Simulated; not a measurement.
## 2H-TaSSe bilayer (2H stacking) in a perpendicular field

Wanted: the out-of-plane response of the 2H-TaSSe bilayer (2H stacking). A positive field points along +c.

Calculated with an electronic-structure code; plane-wave DFT, LDA, built-in PAW, in the first sound run; inputs show where later runs differ.

**1. Starting point**

The cell holds 6 atoms: 2 Se, 2 Ta and 2 S. Cell: a = 3.405 Å, b = 3.405 Å, c = 51.599 Å, α = 90.0°, β = 90.0°, γ = 120.0°. Regions: layer 1: 2H-TaSSe, 3 atoms (1 Se, 1 Ta and 1 S); layer 2: 2H-TaSSe, 3 atoms (1 Se, 1 Ta and 1 S). Vacuum lies along c.

**2. Relaxing the slab**

The starting cell is a guess, so the in-plane lattice and the atoms are relaxed first, with the slab cut off from its images along the normal.

Contents of input.yaml:

```yaml
crystal:
  lattice:
    - [3.405, 0.0, 0.0]
    - [-1.7025, 2.9488164999, 0.0]
    - [0.0, 0.0, 51.5990768281]
  atoms:
    - { symbol: Se, position: [0.3333333333, 0.6666666667, 0.4002009584] }
    - { symbol: Ta, position: [0.0, 0.0, 0.4374685429], spin: 1.0 }
    - { symbol: S, position: [0.3333333333, 0.6666666667, 0.4704452077] }
    - { symbol: Se, position: [0.0, 0.0, 0.5295547923] }
    - { symbol: Ta, position: [0.3333333333, 0.6666666667, 0.5668223769], spin: 1.0 }
    - { symbol: S, position: [0.0, 0.0, 0.5997990416] }
  periodic: [true, true, false]
magnetization:
  spin_polarized: true
kpoints:
  mp_grid: { grid: [12, 12, 1] }
hamiltonian:
  xc: lda
scf:
  occupations: { method: fermi_dirac, width: 0.05 }
  convergence: { dr2_threshold: 1.0e-09 }
relax:
  f_tol: 0.004
  max_steps: 90
  cell: {}
output:
  write_potential: true
  write_density: true
  volumetric_format: npy
```

Run with:

```sh
$ dft run input.yaml --threads 4 --pin off --max-ram 6144MiB --backend cpu --events-out ev --progress --plain --runs-dir out
```

Numbers of over 12 decimals in the logs are rounded to 6 here.

What it wrote:

```text
Warning: relax.cell: scf.convergence.dr2_threshold = 1e-9 eV is looser than the 1.45612505851e-10 eV advised for a relaxation that steers and ends on the stress (1e-10 eV for each atom of the cell: 6, times the square of relax.cell.stress_2d_tol = 0.05 N/m over 20.3 Å (the atoms' height at the walk's start and 5 Å past either face), 2.463e-2 GPa, over a crystal's default 0.05). What an SCF threshold leaves in a stress goes as its square root, and in the free energy as the threshold itself, and one threshold admits the most on a small cell: [figures from the program's tests cut] Set scf.convergence.dr2_threshold to 1.45612505851e-10 eV or tighter. [rest of the remark cut]
Engine: dft, x86_64-unknown-linux-gnu
Pseudopotentials: kind: paw
Pseudopotential: Se, paw, valence charge 16, recommended cutoff 420 eV (normal), Se.paw
Pseudopotential: Ta, paw, valence charge 13, recommended cutoff 420 eV (normal), Ta.paw
Pseudopotential: S, paw, valence charge 6, recommended cutoff 420 eV (normal), S.paw
Functional definition: SPW92
  exchange = slater_x
  correlation = pw_c
Crystal: 6 atoms, lattice volume = 518.092 Å³
Basis set: ecut = 420 eV, 10133 PW (Γ)
Bands: 44, of which v1, the nominal top of the filled ones, is band 35 counted from 1 (34 counted from 0)
Symmetry: 6 space group operations
Space group: P3m1 (ITA 156), of the structure as read, at distance tolerance 8.0e-5 Å
Magnetic group: BNS 156.49 (UNI 1279), of the structure as read, at distance tolerance 8.0e-5 Å
k-points: 19 of 144 (time reversal used)
Non-local potential: Se, projectors of the file, l = 0: 2, l = 1: 2, l = 2: 3, l = 3: 1
Non-local potential: Ta, projectors of the file, l = 0: 3, l = 1: 2, l = 2: 2, l = 3: 1
Non-local potential: S, projectors of the file, l = 0: 2, l = 1: 2, l = 2: 2
PAW form: soft (Blöchl's): semilocal exchange-correlation on the pseudo side does not see the compensation charge
PAW frozen core: Se, regenerated for the run's functional, and the local potential with it (the file was generated under x = pbe(κ = 0.804, μ = 0.219515), c = pbe(β = 0.066725))
PAW frozen core: Ta, regenerated for the run's functional, and the local potential with it (the file was generated under x = pbe(κ = 0.804, μ = 0.219515), c = pbe(β = 0.066725))
PAW frozen core: S, regenerated for the run's functional, and the local potential with it (the file was generated under x = pbe(κ = 0.804, μ = 0.219515), c = pbe(β = 0.066725))
PAW one-centre angular grid: Se, 590 points (default); XC on 64 Gauss nodes
PAW one-centre angular grid: Ta, 590 points (default); XC on 64 Gauss nodes
PAW one-centre angular grid: S, 110 points (default); XC on 64 Gauss nodes
Initial density: superposition of atomic densities (neutral atoms: chi_scale 0, normalization atom)
Starting moments: Σ|m| = 2 μB on 2 of 6 sites
Initial wavefunctions: pseudopotential atomic-orbital guess
Functional: x = slater, c = lda
SCF iter   1: F=—  HF=-31875.778235 eV  |F-HF|=—  |Δ(HF+E_count)|=         —  Δρ=1.14e-2 (↑1.14e-2 ↓9.03e-3)  dr2=2.99e0  dr2_m=6.02e-2  M=1.335 μB ∫|m|=1.473 μB  β_m=0.30  ethr=3.10e-3  ⟨swp⟩=14.6  Hψ=10016  notcnv=0
Mixer restart at iter 1: flushing history
preconditioner: auto → LDOS  [metal: Δε(μ)=0.023 eV  Ē_g=8.109 eV  σ=0.050 eV  W_gap=0.11  n_scr=32 (ndim 8)  ℏωp=9.5 eV  f_vac=0.726  D(μ)=3.23/eV (n_scr^D=16)]
spin=Collinear: LDOS preconditioning applied to the charge; magnetization (m = ρ↑ − ρ↓) channel mixes plain (no charge-response kernel on spin).
SCF iter   2: F=—  HF=-31875.126669 eV  |F-HF|=—  |Δ(HF+E_count)|=   6.52e-1  Δρ=7.66e-3 (↑7.66e-3 ↓5.85e-3)  dr2=1.14e0  dr2_m=3.26e-2  M=1.284 μB ∫|m|=1.395 μB  β_m=0.50  ethr=3.10e-3  ⟨swp⟩=2.7  Hψ=2672  notcnv=0  defer=86
SCF iter   3: F=—  HF=-31874.872029 eV  |F-HF|=—  |Δ(HF+E_count)|=   2.55e-1  Δρ=2.29e-3 (↑2.29e-3 ↓1.99e-3)  dr2=4.57e-2  dr2_m=6.44e-3  M=1.108 μB ∫|m|=1.166 μB  β_m=0.68  ethr=1.63e-3  ⟨swp⟩=4.1  Hψ=3460  notcnv=0  defer=86
SCF iter   4: F=—  HF=-31874.919988 eV  |F-HF|=—  |Δ(HF+E_count)|=         —  Δρ=2.30e-3 (↑2.30e-3 ↓1.82e-3)  dr2=8.29e-3  dr2_m=1.93e-2  M=0.641 μB ∫|m|=0.659 μB  β_m=0.68  ethr=6.52e-5  ⟨swp⟩=3.1  Hψ=3583  notcnv=0  defer=92
SCF iter   5: F=—  HF=-31874.919933 eV  |F-HF|=—  |Δ(HF+E_count)|=   5.52e-5  Δρ=1.21e-3 (↑1.14e-3 ↓1.21e-3)  dr2=2.08e-3  dr2_m=6.50e-3  M=0.492 μB ∫|m|=0.501 μB  β_m=0.84  ethr=1.18e-5  ⟨swp⟩=2.9  Hψ=3120  notcnv=0  defer=92
SCF iter   6: F=—  HF=-31874.923895 eV  |F-HF|=—  |Δ(HF+E_count)|=   3.96e-3  Δρ=5.10e-4 (↑5.10e-4 ↓4.51e-4)  dr2=1.19e-3  dr2_m=1.02e-3  M=0.242 μB ∫|m|=0.244 μB  β_m=0.77  ethr=2.97e-6  ⟨swp⟩=3.0  Hψ=3525  notcnv=0  defer=92
SCF iter   7: F=—  HF=-31874.924401 eV  |F-HF|=—  |Δ(HF+E_count)|=   5.06e-4  Δρ=2.53e-4 (↑2.53e-4 ↓2.51e-4)  dr2=2.54e-4  dr2_m=2.93e-4  M=0.146 μB ∫|m|=0.147 μB  β_m=0.88  ethr=1.71e-6  ⟨swp⟩=3.3  Hψ=3405  notcnv=0  defer=92
SCF iter   8: F=—  HF=-31874.924778 eV  |F-HF|=—  |Δ(HF+E_count)|=   3.77e-4  Δρ=1.07e-4 (↑1.01e-4 ↓1.07e-4)  dr2=4.62e-5  dr2_m=4.71e-5  M=0.058 μB ∫|m|=0.058 μB  β_m=0.94  ethr=3.62e-7  ⟨swp⟩=3.0  Hψ=3347  notcnv=0  defer=92
SCF iter   9: F=—  HF=-31874.924846 eV  |F-HF|=—  |Δ(HF+E_count)|=   6.85e-5  Δρ=2.21e-5 (↑2.21e-5 ↓2.05e-5)  dr2=5.95e-6  dr2_m=1.76e-6  M=-0.007 μB ∫|m|=0.007 μB  β_m=0.97  ethr=6.60e-8  ⟨swp⟩=3.7  Hψ=3890  notcnv=0  defer=92
SCF iter  10: F=—  HF=-31874.924848 eV  |F-HF|=—  |Δ(HF+E_count)|=   1.55e-6  Δρ=1.05e-5 (↑1.05e-5 ↓8.59e-6)  dr2=1.12e-6  dr2_m=3.39e-7  M=-0.002 μB ∫|m|=0.003 μB  β_m=0.94  ethr=8.51e-9  ⟨swp⟩=4.2  Hψ=3961  notcnv=0  defer=92
SCF iter  11: F=—  HF=-31874.924848 eV  |F-HF|=—  |Δ(HF+E_count)|=   7.63e-7  Δρ=5.20e-6 (↑5.20e-6 ↓4.78e-6)  dr2=1.15e-7  dr2_m=1.06e-7  M=-0.001 μB ∫|m|=0.002 μB  β_m=0.97  ethr=1.60e-9  ⟨swp⟩=2.8  Hψ=3264  notcnv=0  defer=92
SCF iter  12: F=—  HF=-31874.924849 eV  |F-HF|=—  |Δ(HF+E_count)|=   6.76e-8  Δρ=2.70e-6 (↑2.55e-6 ↓2.70e-6)  dr2=4.32e-8  dr2_m=2.84e-8  M=0.000 μB ∫|m|=0.001 μB  β_m=0.99  ethr=1.64e-10  ⟨swp⟩=3.7  Hψ=3888  notcnv=0  defer=92
SCF iter  13: F=—  HF=-31874.924849 eV  |F-HF|=—  |Δ(HF+E_count)|=   3.00e-8  Δρ=9.63e-7 (↑9.63e-7 ↓8.28e-7)  dr2=8.46e-9  dr2_m=3.01e-9  M=0.000 μB ∫|m|=0.000 μB  β_m=0.93  ethr=6.17e-11  ⟨swp⟩=3.0  Hψ=3577  notcnv=0  defer=92
SCF iter  14: F=—  HF=-31874.924849 eV  |F-HF|=—  |Δ(HF+E_count)|=   3.13e-9  Δρ=2.90e-7 (↑2.66e-7 ↓2.90e-7)  dr2=1.26e-9  dr2_m=1.92e-10  M=0.000 μB ∫|m|=0.000 μB  β_m=0.85  ethr=1.21e-11  ⟨swp⟩=3.6  Hψ=3868  notcnv=0  defer=92
[...]
relax step   5: F+E_penalty+E_count = -31876.55412709 eV  Δ(F+E_penalty+E_count) = -1.320e-2 eV  max|allowed force component| = 5.048e-2 eV/Å  Δτ_max = 0.0834 Å  P = +0.075 N/m  Ω = 495.691 Å³  energy of the carried Pulay correction = +9.085e-4 eV  fix = [c, alpha, beta]  reactions: c +0.000 N/m  (10 SCF iters, accepted)
[...]
relax step   6: F+E_penalty+E_count = -31876.55416742 eV  Δ(F+E_penalty+E_count) = -4.033e-5 eV  max|allowed force component| = 8.279e-2 eV/Å  Δτ_max = 0.0168 Å  P = +0.185 N/m  Ω = 496.206 Å³  energy of the carried Pulay correction = +8.871e-4 eV  fix = [c, alpha, beta]  reactions: c +0.000 N/m  (8 SCF iters, accepted)
[...]
relax step   7: F+E_penalty+E_count = -31876.55454504 eV  Δ(F+E_penalty+E_count) = -3.776e-4 eV  max|allowed force component| = 2.760e-3 eV/Å  Δτ_max = 0.0076 Å  P = +0.009 N/m  Ω = 496.168 Å³  energy of the carried Pulay correction = +8.887e-4 eV  fix = [c, alpha, beta]  reactions: c +0.000 N/m  (7 SCF iters, accepted)
Initial wavefunctions: pseudopotential atomic-orbital guess (no wavefunctions were taken with the density)
iter 1 solved again at ethr=1.13e-7 eV; its pass at ethr=3.10e-3 eV (dr2=7.92e-5 eV) is discarded
SCF iter   1: F=—  HF=-31876.553755 eV  |F-HF|=—  |Δ(HF+E_count)|=         —  Δρ=1.06e-5 (↑1.06e-5 ↓1.06e-5)  dr2=2.56e-7  dr2_m=6.87e-12  M=0.000 μB ∫|m|=0.000 μB  β_m=0.65  ethr=1.13e-7  ⟨swp⟩=6.9  Hψ=18928  notcnv=0
preconditioner: auto → LDOS  [metal: Δε(μ)=0.068 eV  Ē_g=8.697 eV  σ=0.050 eV  W_gap=0.30  n_scr=26 (ndim 8)  ℏωp=9.7 eV  f_vac=0.747  D(μ)=4.99/eV (n_scr^D=22)]
spin=Collinear: LDOS preconditioning applied to the charge; magnetization (m = ρ↑ − ρ↓) channel mixes plain (no charge-response kernel on spin).
SCF iter   2: F=—  HF=-31876.553640 eV  |F-HF|=—  |Δ(HF+E_count)|=   1.14e-4  Δρ=3.93e-6 (↑3.93e-6 ↓3.93e-6)  dr2=9.73e-8  dr2_m=1.18e-12  M=0.000 μB ∫|m|=0.000 μB  β_m=0.49  ethr=3.66e-10  ⟨swp⟩=3.9  Hψ=4630  notcnv=0
SCF iter   3: F=—  HF=-31876.553640 eV  |F-HF|=—  |Δ(HF+E_count)|=   2.79e-9  Δρ=1.94e-6 (↑1.94e-6 ↓1.94e-6)  dr2=9.95e-9  dr2_m=4.00e-13  M=0.000 μB ∫|m|=0.000 μB  β_m=0.60  ethr=1.39e-10  ⟨swp⟩=2.6  Hψ=3096  notcnv=0
SCF iter   4: F=—  HF=-31876.553640 eV  |F-HF|=—  |Δ(HF+E_count)|=   1.07e-8  Δρ=2.58e-7 (↑2.57e-7 ↓2.58e-7)  dr2=6.63e-9  dr2_m=3.35e-14  M=0.000 μB ∫|m|=0.000 μB  β_m=0.64  ethr=1.42e-11  ⟨swp⟩=2.7  Hψ=2957  notcnv=0
SCF iter   5: F=-31876.553640 eV  HF=-31876.553640 eV  |F-HF|=1.75e-10  |Δ(HF+E_count)|=  6.48e-10  Δρ=5.02e-8 (↑4.90e-8 ↓5.02e-8)  dr2=4.22e-10  dr2_m=9.58e-15  M=0.000 μB ∫|m|=0.000 μB  ethr=1.43e-12  ⟨swp⟩=13.8  Hψ=13233  notcnv=0
the starting moments were not kept: the SCF closed with an absolute magnetisation of 4.9e-7 μB, where they sum to 2 μB in size (2 sites). That is at most 0.1 of that sum. Measured as dr2_m measures the in/out step, that magnetisation stands 1.8e-14 eV from none, at or under the dr2_threshold of 1.0e-9 eV: it is no larger than a step whose dr2_m would equal this threshold.
SCF 8 converged in 5 iterations: F = -31876.553640 eV  dr2 = 4.22e-10
relax step   8: F+E_penalty+E_count = -31876.55364013 eV  Δ(F+E_penalty+E_count) = +9.049e-4 eV  max|allowed force component| = 2.748e-3 eV/Å  Δτ_max = 0.0000 Å  P = +0.006 N/m  Ω = 496.168 Å³  fix = [c, alpha, beta]  reactions: c +0.000 N/m  stress off target by 6.28e-3 N/m on what of the cell is left free  SCF on the basis re-selected at this cell (its energy is not comparable with the rows above)  (5 SCF iters)
basis re-selected at this cell: Δ(F+E_penalty+E_count) = +9.049e-4 eV, ΔP = -0.003 N/m vs the last step (what re-selecting the basis moved, of the pressure what is left beyond the Pulay correction that the steps carried, after the strain that the cell walked since its last selection, with what the two solves' SCF thresholds leave and, on support functions, any second-order correction that the steps lacked; it is no m [...]
WARN: The output density's exchange-correlation potential varies sharply where the density is thin. Do not read a vacuum level from v_tot or v_xc, or from such a field of the output density. On a cell that repeats whose density bears no net charge and no dipole along the vacuum's axis use v_es (v_loc + v_h of the components); under efield.dipole_correction with no amplitude use v_es + v_field, which holds any externa [...]
SCF converged after 5 iterations
Magnetization: 0.0000 μB (35.0000 up, 35.0000 down)
Absolute magnetization: 0.0000 μB (∫|ρ↑−ρ↓|, with the PAW one-centre terms)
Spin contamination: 0.0000 ħ² per cell (⟨S²⟩ above its minimum at these occupations)
Per-site moments (μB) at R_I (Å): [(2.6025660511356462e-9, 1.061833), (5.719892170705124e-8, 1.005383), (9.639061874541463e-9, 1.005383), (6.824130545687848e-9, 1.061112), (1.4605661432904673e-7, 1.005630), (2.0830685935222367e-8, 1.005630)]
Free energy (F): -31876.553640 eV
Harris-Foulkes:  -31876.553640 eV  (|F-HF|=1.75e-10)
Internal energy: -31876.512858 eV  (E = F + TS)
E sigma→0 (E₀):  -31876.533249 eV
Entropy (-TS):   -0.040782 eV (-6.797 meV/atom)
Fermi energy:    -5.858868 eV
--- Per-component energies (eV) ---
  E_band       = -2213.094025
  E_kinetic    = 1191.832574
  E_local      = -424730.524384  (includes V_loc(G=0)·N_el)
  E_nonlocal   = -1078.860949
  E_hartree    = 211504.890367
  E_xc         = -836.586055
  E_vxc        = -784.719806  (∫ρ·V_xc dr)
  E_paw        = -21089.600932  (= ΣΔE_a)
  E_vpaw       = 179.397178  (= ΣTr[D̂ρ^β])
  E_aug_tail   = -0.000877  (compensation charges beyond the density's cutoff)
  E_ewald      = 203157.078473
  E_core_change = 5.258925  (= ΣΔE_core)
  E_smearing   = -0.040782  (= −TS)
  E_closure    = -0.000000  (closes the sum)
  Σ components = -31876.553640   (vs F -31876.553640, Δ=0.00e0)
--- Forces (eV/Å), atoms counted from 1 ---
  atom   1  Se     0.00000000     0.00000000     0.00004247
  atom   2  Ta     0.00000000     0.00000000    -0.00018722
  atom   3  S      0.00000000     0.00000000    -0.00065350
  atom   4  Se    -0.00000000    -0.00000000    -0.00055548
  atom   5  Ta    -0.00000000    -0.00000000     0.00288349
  atom   6  S     -0.00000000    -0.00000000    -0.00071857
  max |Σ_I F_I| component: 8.11e-4 eV/Å
--- 2D stress c σ (N/m, compression-positive) ---
        0.006282       0.000000       0.000000
        0.000000       0.006282      -0.000000
        0.000000      -0.000000       0.000000
  P = ½ c Tr σ = 0.0063 N/m
--- Band table (eV; the first three rows and the last of 38) ---
  k-point 0 ↑: bands = [... 31 lower, -6.7033, -6.6534, -6.6534, -5.1300, -4.5473, -2.4857, -2.4857, -2.4686, ... 5 higher]
  k-point 1 ↑: bands = [... 31 lower, -6.7886, -6.7675, -6.5918, -5.1760, -4.7704, -2.6803, -2.6285, -2.5090, ... 5 higher]
  k-point 2 ↑: bands = [... 31 lower, -7.0333, -7.0290, -6.6521, -5.4128, -5.3442, -3.1187, -2.8601, -2.6986, ... 5 higher]
  k-point 18 ↓: bands = [... 31 lower, -8.6311, -7.5855, -7.5584, -5.2867, -5.1528, -3.5100, -3.5051, -2.2938, ... 5 higher]
  the weakly bound empty levels are not read free of the cell's end (no_gap_told)
--- Relaxed structure (7 steps of the walk, 7 accepted, 1 SCFs on fresh bases) ---
  F+E_penalty+E_count = -31876.55364013 eV   max|allowed force component| = 2.748e-3 eV/Å   (the final SCF, on the basis selected at the relaxed cell)
  cell:  # Å, volume = 496.1683 Å³
    - [3.332178, -5.3898985175979045e-18, 0]
    - [-1.666089, 2.885751, 0]
    - [0, 0, 51.5990768281]
  atoms:
    - { symbol: Se, position: [0.333333, 0.666667, 0.409306] }
    - { symbol: Ta, position: [9.680893708107779e-18, -2.7755575615628944e-17, 0.442452] }
    - { symbol: S, position: [0.333333, 0.666667, 0.471453] }
    - { symbol: Se, position: [-1.8085776091649764e-18, -2.7755575615628867e-17, 0.528624] }
    - { symbol: Ta, position: [0.333333, 0.666667, 0.561718] }
    - { symbol: S, position: [-1.760262861379447e-17, -2.7755575615628867e-17, 0.590738] }
```

The job ended after 2.6 min (4 threads of Intel Xeon Platinum 8488C (Sapphire Rapids), shared host; peak memory 1.2 GiB).

Step by step:

```
step  energy less that of the first step (eV)  largest force component (eV/Å)  volume (Å³)
   1                                   0.0000                          3.0136       518.09
   2                                  -1.5029                          0.7949       509.40
   3                                  -1.6062                          0.2795       488.97
   4                                  -1.6161                          0.1564       496.33
   5                                  -1.6293                          0.0505       495.69
   6                                  -1.6293                          0.0828       496.21
   7                                  -1.6297                          0.0028       496.17
  8*                                  -1.6288                          0.0027       496.17
```

Relaxation steps marked * repeat the geometry before them on a plane-wave basis chosen anew for their cell, so energy and pressure can jump there.

Forces are held to the 6 operations that the run works with; a distortion that breaks them can't arise in this run.

```
cell as run  before  after  change
      a (Å)   3.405  3.332  -2.1 %
      b (Å)   3.405  3.332  -2.1 %
```

The atoms that moved most (Å, along periodic axes as changes of fractional coordinates times the final cell, across vacuum about the mean position):

```
atom     dx     dy      dz  length
 Se1  0.000  0.000   0.470   0.470
  S6  0.000  0.000  -0.468   0.468
 Ta5  0.000  0.000  -0.263   0.263
 Ta2  0.000  0.000   0.257   0.257
  S3  0.000  0.000   0.052   0.052
 Se4  0.000  0.000  -0.048   0.048
```

The relaxed structure:

```cif
data_structure
_symmetry_space_group_name_H-M 'P 1'
_symmetry_Int_Tables_number 1
_cell_length_a 3.3322
_cell_length_b 3.3322
_cell_length_c 51.5991
_cell_angle_alpha 90.000
_cell_angle_beta 90.000
_cell_angle_gamma 120.000
_cell_volume 496.17
loop_
_atom_site_label
_atom_site_type_symbol
_atom_site_fract_x
_atom_site_fract_y
_atom_site_fract_z
_atom_site_occupancy
Se1 Se 0.33333 0.66667 0.40931 1
Ta2 Ta 0.00000 0.00000 0.44245 1
S3 S 0.33333 0.66667 0.47145 1
Se4 Se 0.00000 0.00000 0.52862 1
Ta5 Ta 0.33333 0.66667 0.56172 1
S6 S 0.00000 0.00000 0.59074 1
```

Numbers from this step:

```
energy at zero smearing : -31876.5332 eV
```

The lattice constant a goes from 3.405 to 3.332 Å.

(Part 1 of 3 ends here.)

[Logs are printed without paths, hosts, clocks, repeated set-up lines and the standing remarks that a program may print on its own settings, such as how far it seeks lower states.]

[Hosts, paths, dates, database ids (printed as entryN), source tags and the programs' standing remarks are cut or masked in the printed files.]

[Maps of the electrostatic potential energy from the program leave out the sawtooth potential of an applied field or a dipole correction, so their vacuum need not be flat; planar profiles and work functions include it.]
